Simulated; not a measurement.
# 3-layer 1T-BiTeBr (AA) in a perpendicular field, part 2 of 4

Aim: how the 3-layer 1T-BiTeBr (AA) screens a field along its normal, and what the field does to its bands. A positive field points along +c.

Plane-wave DFT, PBE-D3(BJ), built-in PAW (the session's first sound run).

So far. Step 2 (Relaxing the slab): The lattice constant a goes from 4.296 to 4.280 Å.

### Step 3. Atoms held, field 0, start network

A sawtooth potential applies the field, turning back in the middle of the vacuum. With the dipole correction the typed value is the field outside the slab. The induced dipole is small, so the SCF threshold is tight.

The cell differs from the one that the last finished run ended in (c 62.632 → 34.685 Å).

File input.yaml:

```yaml
crystal:
  lattice:
    - [4.2799729921, 0.0, 0.0]
    - [-2.1399864961, 3.7065653387, 0.0]
    - [0.0, 0.0, 34.684955436]
  atoms:
    - { symbol: Br, position: [0.6666666667, 0.3333333333, 0.259478494] }
    - { symbol: Bi, position: [0.0, 0.0, 0.3123390069] }
    - { symbol: Te, position: [0.3333333333, 0.6666666667, 0.3632157783] }
    - { symbol: Br, position: [0.6666666667, 0.3333333333, 0.448322793] }
    - { symbol: Bi, position: [0.0, 0.0, 0.5010658011] }
    - { symbol: Te, position: [0.3333333333, 0.6666666667, 0.5518150979] }
    - { symbol: Br, position: [0.6666666667, 0.3333333333, 0.6369626506] }
    - { symbol: Bi, position: [0.0, 0.0, 0.6896640331] }
    - { symbol: Te, position: [0.3333333333, 0.6666666667, 0.740521506] }
kpoints:
  mp_grid: { grid: [12, 12, 1] }
  band_path:
    path: [[0, 0, 0], [0.5, 0, 0], [0.33333333, 0.33333333, 0], [0, 0, 0]]
    npoints: 16
hamiltonian:
  xc: pbe
  dispersion: d3bj
scf:
  occupations: { method: fermi_dirac, width: 0.02585 }
  convergence: { dr2_threshold: 1.0e-10 }
efield:
  axis: 3
  dipole_correction: true
  ramp_position: 0.97
  ramp_width: 0.06
  amplitude: 0
output:
  dos: { projected: true, e_range: [-6, 5] }
  bader: true
  write_potential: true
  write_density: true
  volumetric_format: npy
  elf: true
```

Launch:

```
$ dft run input.yaml --threads 4 --pin off --max-ram 12288MiB --backend cpu --events-out ev --progress --plain --runs-dir out
```

Numbers of over 12 decimals in the logs are rounded to 6 here.

Log:

```text
[...]
Crystal: 9 atoms, lattice volume = 550.242 Å³
Basis set: ecut = 420 eV, 10729 PW (Γ)
Bands: 69, of which v1, the nominal top of the filled ones, is band 57 counted from 1 (56 counted from 0)
Symmetry: 6 space group operations
[...]
k-points: 19 of 144 (time reversal used)
[...]
SCF iter   1: F=—  HF=-66486.302867 eV  |F-HF|=—  |Δ(HF+E_count)|=         —  Δρ=1.63e-3  dr2=1.19e-1  ethr=1.77e-3  p=0.180 e·Å  D=5.93e-2 V/Å  ΔV_dip=-2.06 eV  dr2_dipole=1.46e-3  V_vac-E_F(+/−)=4.23/6.28 eV  ⟨swp⟩=10.5  Hψ=6432  notcnv=0  defer=12
efield: sawtooth ramp at fractional position 0.9700 (set: `efield.ramp_position`, or a place that a band, a saddle search or an elastic batch's reference lends), width 0.0600; the density the first Hamiltonian is built on has a dipole p = 0.180 e·Å; the dipole correction subtracts the counter field D = 5.93e-2 V/Å, which shifts the + side's vacuum level by -2.06 eV against the − side's; the planar-averaged density in the ramp window peaks in size at 4.3e-6 e/Å³
[...]
SCF iter   2: F=—  HF=-66486.297414 eV  |F-HF|=—  |Δ(HF+E_count)|=   5.45e-3  Δρ=1.45e-3  dr2=9.18e-2  ethr=1.05e-4  p=0.160 e·Å  D=5.25e-2 V/Å  ΔV_dip=-1.82 eV  dr2_dipole=2.55e-2  V_vac-E_F(+/−)=4.25/6.07 eV  ⟨swp⟩=3.0  Hψ=2076  notcnv=0  defer=59
[...]
SCF iter  14: F=-66486.286347 eV  HF=-66486.286347 eV  |F-HF|=1.16e-10  |Δ(HF+E_count)|=  3.35e-10  Δρ=9.10e-8  dr2=9.27e-11  ethr=1.00e-12  p=0.198 e·Å  D=6.53e-2 V/Å  ΔV_dip=-2.26 eV  dr2_dipole=3.39e-11  V_vac-E_F(+/−)=4.05/6.31 eV  ⟨swp⟩=11.7  Hψ=4996  notcnv=0
SCF 1 converged in 14 iterations: F = -66486.286347 eV  dr2 = 9.27e-11
[...]
NSCF: frozen V_eff on 49 k-points
efield: sawtooth ramp at fractional position 0.9700 (kept from the solve that this one continues, or follows in the run), width 0.0600; the density the first Hamiltonian is built on has a dipole p = 0.198 e·Å; the dipole correction subtracts the counter field D = 6.53e-2 V/Å, which shifts the + side's vacuum level by -2.26 eV against the − side's; the planar-averaged density in the ramp window peaks in size at 3.3e-6 e/Å³
[...]
SCF converged after 14 iterations
Free energy (F): -66486.286347 eV
[...]
Internal energy: -66486.286301 eV  (E = F + TS)
E sigma→0 (E₀):  -66486.286324 eV
Entropy (-TS):   -0.000046 eV (-0.005 meV/atom)
Fermi energy:    1.686058 eV
Dipole field:    D = 0.065271 V/Å  (p = 0.198477 e·Å, saw-weighted, corrected)
Work function:   Φ+ = 4.0484 eV   Φ− = 6.3124 eV
Levels:          The Fermi level and band energies are counted from a zero that moves with the ramp; work functions are not
[...]
--- Band table (eV; the first three rows and the last of 19) ---
  k-point 0: bands = [... 53 lower, 0.5196, 1.2753, 1.2753, 1.3131, 1.8080, 2.5600, 2.6346, 2.6346, ... 8 higher]
  k-point 1: bands = [... 53 lower, 0.6134, 1.0067, 1.2184, 1.4682, 2.0890, 2.6249, 2.7462, 2.8647, ... 8 higher]
  k-point 2: bands = [... 53 lower, 0.5399, 0.7546, 1.0874, 1.4580, 2.2554, 3.0016, 3.0147, 3.1434, ... 8 higher]
  k-point 18: bands = [... 53 lower, 0.2158, 0.2527, 0.5694, 1.0462, 2.8684, 3.7513, 3.7986, 4.0076, ... 8 higher]
--- Bader charges: 9 sites ---
  site symbol  charge [e]  shift [e]
     0     Br     -0.5245     0.0000
     1     Bi      0.9606     0.0000
     2     Te     -0.4137     0.0000
     3     Br     -0.5364     0.0000
     4     Bi      0.9482     0.0000
     5     Te     -0.4117     0.0000
     6     Br     -0.5369     0.0000
     7     Bi      0.9553     0.0000
     8     Te     -0.4409     0.0000
  estimated error of the sums over rays = 6.0e-4 e
```

It took 61 s on 4 threads of Intel Xeon Platinum 8375C at 2.90GHz (Ice Lake), shared host; peak memory 1.9 GiB.

In the SCF lines HF is the Harris–Foulkes energy and dr2 the Hartree energy of the density residual, in eV; the loop may stop once dr2 is under the threshold and the program's other checks hold. Hψ counts applications of the Hamiltonian.

This step gave:

```
dipole along the normal            : 0.1985 e·Å
gap along the path                 : 0.3011 eV
smallest direct gap along the path : 0.4750 eV
step between the vacuum levels     : -2.264 eV
ionisation energy, upper face      : 4.228 eV
electron affinity, upper face      : 3.926 eV
ionisation energy, lower face      : 6.492 eV
gap, the smaller of path and mesh  : 0.3011 eV
```

Running mean over a fixed 2.7 Å (it still follows the layers) of the planar mean; the ramp of the sawtooth is left out. The electron's electrostatic potential energy less the Fermi level by z:

z (Å), electron's electrostatic potential energy less the Fermi level (eV) and a bar from the least value:
```
        4       6.31 ##############################
        5       6.31 ##############################
        6       6.29 ##############################
        7       5.73 #############################
        8       2.13 ####################
        9      -0.94 #############
       10      -5.43 ###
       11      -4.87 ####
       12      -3.18 ########
       13       1.12 ##################
       14       1.60 ###################
       15      -0.34 ###############
       16      -4.16 ######
       17      -6.12 ##
       18      -5.20 ####
       19      -1.76 ############
       20       1.39 ###################
       21      -0.30 ###############
       22      -2.19 ###########
       23      -6.81 
       24      -6.42 #
       25      -4.94 ####
       26      -0.50 ##############
       27       1.98 ####################
       28       3.62 ########################
       29       4.02 #########################
       30       4.05 #########################
       31       4.05 #########################
```

The density of states has structure finer than the step of the table below, so its rows give means over 0.2 eV, whole bins alone (the curve runs from -6 to 2.11 eV). Peaks (eV: height): -2.94: 13.7, -2.77: 15.4, -2.36: 14.8, -1.95: 17.8, -1.34: 14.7, 1.61: 19.8, 2.02: 13.5.

Density of states against energy, zero at the Fermi level of the run, which the smearing sets inside the gap; means over each step:

| energy (eV) | density of states (states/eV a cell) |
| --- | --- |
| -5.8 | 0 |
| -5.6 | 0.289 |
| -5.4 | 2.35 |
| -5.2 | 2.79 |
| -5.0 | 2.22 |
| -4.8 | 3.97 |
| -4.6 | 5.16 |
| -4.4 | 6.59 |
| -4.2 | 6.71 |
| -4.0 | 7.02 |
| -3.8 | 7.11 |
| -3.6 | 8.44 |
| -3.4 | 7.76 |
| -3.2 | 6.92 |
| -3.0 | 11.0 |
| -2.8 | 10.6 |
| -2.6 | 9.14 |
| -2.4 | 9.67 |
| -2.2 | 8.63 |
| -2.0 | 10.9 |
| -1.8 | 8.67 |
| -1.6 | 6.39 |
| -1.4 | 7.59 |
| -1.2 | 7.09 |
| -1.0 | 8.24 |
| -0.8 | 4.47 |
| -0.6 | 5.12 |
| -0.4 | 2.59 |
| -0.2 | 1.96 |
| 0.0 | 0 |
| 0.2 | 0.0841 |
| 0.4 | 0.308 |
| 0.6 | 1.10 |
| 0.8 | 2.22 |
| 1.0 | 3.25 |
| 1.2 | 5.19 |
| 1.4 | 3.40 |
| 1.6 | 7.66 |
| 1.8 | 6.84 |
| 2.0 | 9.34 |

Projected DOS per atom over height of the atomic layer and energy from the Fermi level. Layers: Br Bi Te Br Bi Te Br Bi Te from below.

Ten even steps from '0' (0.00 states/eV) to '9' (2.68 states/eV), each cell a mean:
```
010163185
000041163
000010183
000000042
000000010
000000000
114000000
428000000
719214000
605427000
401529214
611516327
732302418
632611618
432721303
222732511
111432721
000322832
000221531
000000321
000000221
000000000
```
Columns: height of the atomic layer (Å) from 9 to 25.7 (not evenly spaced); rows upwards: energy from the Fermi level (eV) from -5.96 to 2.05.

Electronic bands along the path, in eV, zero at the Fermi level of the run, which the smearing sets inside the gap:

| point | band 54 | band 55 | band 56 | band 57 | band 58 | band 59 | band 60 | band 61 |
| --- | --- | --- | --- | --- | --- | --- | --- | --- |
| Γ | -1.17 | -0.41 | -0.41 | -0.37 | 0.12 | 0.87 | 0.95 | 0.95 |
| halfway | -1.28 | -1.13 | -0.74 | -0.43 | 0.62 | 1.48 | 1.57 | 1.90 |
| M | -1.75 | -1.35 | -0.97 | -0.90 | 0.89 | 1.68 | 1.82 | 1.83 |
| halfway | -1.60 | -1.34 | -1.09 | -0.69 | 1.41 | 1.59 | 2.01 | 2.30 |
| K | -1.47 | -1.43 | -1.12 | -0.64 | 1.18 | 2.07 | 2.11 | 2.32 |
| halfway | -1.26 | -1.07 | -1.00 | -0.31 | 1.14 | 1.30 | 1.89 | 1.95 |
| Γ | -1.17 | -0.41 | -0.41 | -0.37 | 0.12 | 0.87 | 0.95 | 0.95 |

ELF in the ca plane at fractional y = 0.000, with atoms of Bi within 0.2 Å of it. It is the smooth field of the valence electrons, not physical close to the nuclei.

Ten even steps from '0' (0.00) to '9' (0.77), each cell a mean:
```
00000000000000000000146411353210000000145521
00000000000000000000125654543321100000124554
00000000000000001233322455444555300023322455
00000000000000013578752223357887510157752223
00000000000000024799984111367888720279985211
00000000000000125799985201368888720379985211
00000000000000024689873112367888620268873112
00000000000000002456532344446776410135532344
00000000000000000111124555544443100011123555
00000000000000000000135532453211000000135532
00000000000000000000146413253210000000146413
```
Columns run along c (16.0 Å, from fractional 0.06 to 0.52 of the cell), rows up along a (4.3 Å). Atoms in or near the plane, at fractional coordinates: Bi at (0.31, 0.00), Bi at (0.50, 0.00).

Electrostatic potential energy in the ca plane at fractional y = 0.000, with atoms of Bi within 0.2 Å of it. With pseudopotentials it is smooth inside the atoms' cores, unlike the true potential.

Ten even steps from '0' (-72 eV) to '9' (7 eV), each cell a mean:
```
99999999999999999720005899999999999730004899
99999999999999999863247899999999999863247899
99999999999999999987788999999999999987788999
99999999999999999999999999999999999999999999
99999999999999999999999999999999999999999999
99999999999999999999999998999999999999999988
99999999999999999999999999999999999999999999
99999999999999999998889999999999999998889999
99999999999999999876568999999999999876568999
99999999999999999740026899999999999840016899
99999999999999999720004899999999998720004899
```
Columns run along c (16.0 Å, from fractional 0.11 to 0.57 of the cell; values clipped at the 3rd and 97th percentile), rows up along a (4.3 Å). Atoms in or near the plane, at fractional coordinates: Bi at (0.31, 0.00), Bi at (0.50, 0.00).

Valence density in the ca plane at fractional y = 0.000, with atoms of Bi within 0.2 Å of it. It is the smooth field of the valence electrons, not physical close to the nuclei.

Ten steps, logarithmic in the rise over the least value, from '0' (0.0 e/Å³) to '9' (7.6 e/Å³), each cell a mean:
```
00000000000000012479986311000000012479986321
00000000000000012357764211100000012357764321
00000000000000111234433221110000111234443222
00000000000001222222222222211011222222222222
00000000000012222211112233221112232211112233
00000000000012232211112233221112232211112233
00000000000011222211122232211011222211122232
00000000000001112223332222110001112223332222
00000000000000111345653221100000011245653221
00000000000000012468985311000000012468985321
00000000000000012589996311000000012589997321
```
Columns run along c (16.0 Å, from fractional 0.11 to 0.57 of the cell), rows up along a (4.3 Å). Atoms in or near the plane, at fractional coordinates: Bi at (0.31, 0.00), Bi at (0.50, 0.00).

The gap is 0.30 eV, with the valence edge 4.23 eV and the conduction edge 3.93 eV under the upper vacuum level. Spin-orbit coupling, left out in this run, matters for the bands of elements this heavy.

### Step 4. Atoms held, field 0.03 V/Å

input.yaml, as its differences from that of step 3:

```diff
@@ -31,6 +31,4 @@
   ramp_width: 0.06
-  amplitude: 0
+  amplitude: 0.03
 output:
-  dos: { projected: true, e_range: [-6, 5] }
-  bader: true
   write_potential: true
@@ -38,2 +36 @@
   volumetric_format: npy
-  elf: true
```

Log:

```text
[...]
Crystal: 9 atoms, lattice volume = 550.242 Å³
Basis set: ecut = 420 eV, 10729 PW (Γ)
Bands: 69, of which v1, the nominal top of the filled ones, is band 57 counted from 1 (56 counted from 0)
Symmetry: 6 space group operations
[...]
k-points: 19 of 144 (time reversal used)
[...]
k-point 0: bands = [... 53 lower, 0.5275, 1.2557, 1.2557, 1.3004, 1.8325, 2.5620, 2.6626, 2.6626, ... 8 higher]
  k-point 1: bands = [... 53 lower, 0.6159, 0.9933, 1.1986, 1.4509, 2.1160, 2.6507, 2.7742, 2.8699, ... 8 higher]
  k-point 2: bands = [... 53 lower, 0.5310, 0.7521, 1.0673, 1.4389, 2.2821, 3.0256, 3.0296, 3.1639, ... 8 higher]
  k-point 18: bands = [... 53 lower, 0.2192, 0.2321, 0.5517, 1.0261, 2.8945, 3.7785, 3.8025, 4.0359, ... 8 higher]
[key lines of the parts left out:]
SCF converged after 14 iterations
Free energy (F): -66486.292975 eV
Fermi energy:    1.688871 eV
Dipole field:    D = 0.080045 V/Å  (p = 0.243402 e·Å, saw-weighted, corrected)
```

Elapsed: 36 s, on 4 threads; peak memory 1.7 GiB; 2.4 min of CPU time.

The dipole is 0.243 e·Å, 0.0449 e·Å from its value without field, and the gap 0.345 eV.

### Step 5. Atoms held, field -0.03 V/Å

input.yaml, as its differences from that of step 4:

```diff
@@ -31,3 +31,3 @@
   ramp_width: 0.06
-  amplitude: 0.03
+  amplitude: -0.03
 output:
```

Log:

```text
[...]
Crystal: 9 atoms, lattice volume = 550.242 Å³
Basis set: ecut = 420 eV, 10729 PW (Γ)
Bands: 69, of which v1, the nominal top of the filled ones, is band 57 counted from 1 (56 counted from 0)
Symmetry: 6 space group operations
[...]
k-points: 19 of 144 (time reversal used)
[...]
k-point 0: bands = [... 53 lower, 0.5151, 1.2939, 1.2939, 1.3250, 1.7845, 2.5580, 2.6076, 2.6076, ... 8 higher]
  k-point 1: bands = [... 53 lower, 0.6106, 1.0196, 1.2371, 1.4846, 2.0630, 2.5997, 2.7192, 2.8598, ... 8 higher]
  k-point 2: bands = [... 53 lower, 0.5475, 0.7578, 1.1066, 1.4762, 2.2296, 2.9745, 3.0017, 3.1257, ... 8 higher]
  k-point 18: bands = [... 53 lower, 0.2123, 0.2725, 0.5863, 1.0654, 2.8430, 3.7248, 3.7947, 3.9802, ... 8 higher]
[key lines of the parts left out:]
SCF converged after 17 iterations
Free energy (F): -66486.281069 eV
Fermi energy:    1.683373 eV
Dipole field:    D = 0.050429 V/Å  (p = 0.153346 e·Å, saw-weighted, corrected)
```

Elapsed: 38 s, on 4 threads; peak memory 1.7 GiB; 2.5 min of CPU time.

The dipole is 0.153 e·Å, -0.0451 e·Å from its value without field, and the gap 0.260 eV.

### Step 6. Atoms held, field 0.15 V/Å

input.yaml, as its differences from that of step 5:

```diff
@@ -31,3 +31,3 @@
   ramp_width: 0.06
-  amplitude: -0.03
+  amplitude: 0.15
 output:
```

Log:

```text
[...]
Crystal: 9 atoms, lattice volume = 550.242 Å³
Basis set: ecut = 420 eV, 10729 PW (Γ)
Bands: 69, of which v1, the nominal top of the filled ones, is band 57 counted from 1 (56 counted from 0)
Symmetry: 6 space group operations
[...]
k-points: 19 of 144 (time reversal used)
[...]
k-point 0: bands = [... 53 lower, 0.5593, 1.1720, 1.1720, 1.2452, 1.9356, 2.5691, 2.7786, 2.7786, ... 8 higher]
  k-point 1: bands = [... 53 lower, 0.6224, 0.9414, 1.1143, 1.3781, 2.2277, 2.7494, 2.8903, 2.8983, ... 8 higher]
  k-point 2: bands = [... 53 lower, 0.4856, 0.7496, 0.9816, 1.3577, 2.3920, 3.0541, 3.1457, 3.2638, ... 8 higher]
  k-point 18: bands = [... 53 lower, 0.1464, 0.2325, 0.4785, 0.9420, 3.0007, 3.8171, 3.8887, 4.1523, ... 8 higher]
[key lines of the parts left out:]
SCF converged after 17 iterations
Free energy (F): -66486.332925 eV
Fermi energy:    1.700722 eV
Dipole field:    D = 0.138864 V/Å  (p = 0.422261 e·Å, saw-weighted, corrected)
```

Wall time 49 s (4 threads); peak memory 1.7 GiB; 3.1 min of CPU time.

The dipole is 0.422 e·Å, 0.224 e·Å from its value without field, and the gap 0.528 eV.

### Step 7. Single point, field 0.25 V/Å

input.yaml, as its differences from that of step 6:

```diff
@@ -31,3 +31,3 @@
   ramp_width: 0.06
-  amplitude: 0.15
+  amplitude: 0.25
 output:
```

Log:

```text
[...]
Crystal: 9 atoms, lattice volume = 550.242 Å³
Basis set: ecut = 420 eV, 10729 PW (Γ)
Bands: 69, of which v1, the nominal top of the filled ones, is band 57 counted from 1 (56 counted from 0)
Symmetry: 6 space group operations
[...]
k-points: 19 of 144 (time reversal used)
[...]
k-point 0: bands = [... 53 lower, 0.5848, 1.0987, 1.0987, 1.1975, 2.0241, 2.5743, 2.8774, 2.8774, ... 8 higher]
  k-point 1: bands = [... 53 lower, 0.6221, 0.9050, 1.0405, 1.3160, 2.3226, 2.8115, 2.9431, 2.9891, ... 8 higher]
  k-point 2: bands = [... 53 lower, 0.4422, 0.7543, 0.9068, 1.2872, 2.4845, 3.0678, 3.2446, 3.3570, ... 8 higher]
  k-point 18: bands = [... 53 lower, 0.0746, 0.2434, 0.4175, 0.8704, 3.0880, 3.8279, 3.9790, 4.2500, ... 8 higher]
[key lines of the parts left out:]
SCF converged after 17 iterations
Free energy (F): -66486.382578 eV
Fermi energy:    1.710917 eV
Dipole field:    D = 0.187683 V/Å  (p = 0.570712 e·Å, saw-weighted, corrected)
```

The job ended after 37 s (4 threads; peak memory 1.7 GiB).

The dipole is 0.571 e·Å, 0.372 e·Å from its value without field, and the gap 0.686 eV.

### Step 8. Single point, field -0.25 V/Å

input.yaml, as its differences from that of step 7:

```diff
@@ -31,4 +31,6 @@
   ramp_width: 0.06
-  amplitude: 0.25
+  amplitude: -0.25
 output:
+  dos: { projected: true, e_range: [-6, 5] }
+  bader: true
   write_potential: true
@@ -36 +38,2 @@
   volumetric_format: npy
+  elf: true
```

Log:

```text
[...]
Crystal: 9 atoms, lattice volume = 550.242 Å³
Basis set: ecut = 420 eV, 10729 PW (Γ)
Bands: 69, of which v1, the nominal top of the filled ones, is band 57 counted from 1 (56 counted from 0)
Symmetry: 6 space group operations
[...]
k-points: 19 of 144 (time reversal used)
[...]
--- Bader charges: 9 sites ---
  site symbol  charge [e]  shift [e]
     0     Br     -0.5092     0.0000
     1     Bi      0.9668     0.0000
     2     Te     -0.4208     0.0000
     3     Br     -0.5319     0.0000
     4     Bi      0.9511     0.0000
     5     Te     -0.4194     0.0000
     6     Br     -0.5323     0.0000
     7     Bi      0.9575     0.0000
     8     Te     -0.4619     0.0000
  estimated error of the sums over rays = 6.0e-4 e
[key lines of the parts left out:]
SCF converged after 15 iterations
Free energy (F): -66486.284568 eV
Fermi energy:    1.673043 eV
Dipole field:    D = -0.061862 V/Å  (p = -0.188112 e·Å, saw-weighted, corrected)
```

The job ended after 56 s (4 threads; peak memory 1.9 GiB; 3.7 min of CPU time).

The dipole is -0.188 e·Å, -0.387 e·Å from its value without field, and the gap 0.063 eV.

(Part 2 of 4 ends here.)

[Logs are printed without paths, hosts, clocks, repeated set-up lines and the standing remarks that a program may print on its own settings, such as how far it seeks lower states.]

[Hosts, paths, dates, database ids (printed as entryN), source tags and the programs' standing remarks are cut or masked in the printed files.]

[Maps of the electrostatic potential energy from the program leave out the sawtooth potential of an applied field or a dipole correction, so their vacuum need not be flat; planar profiles and work functions include it.]
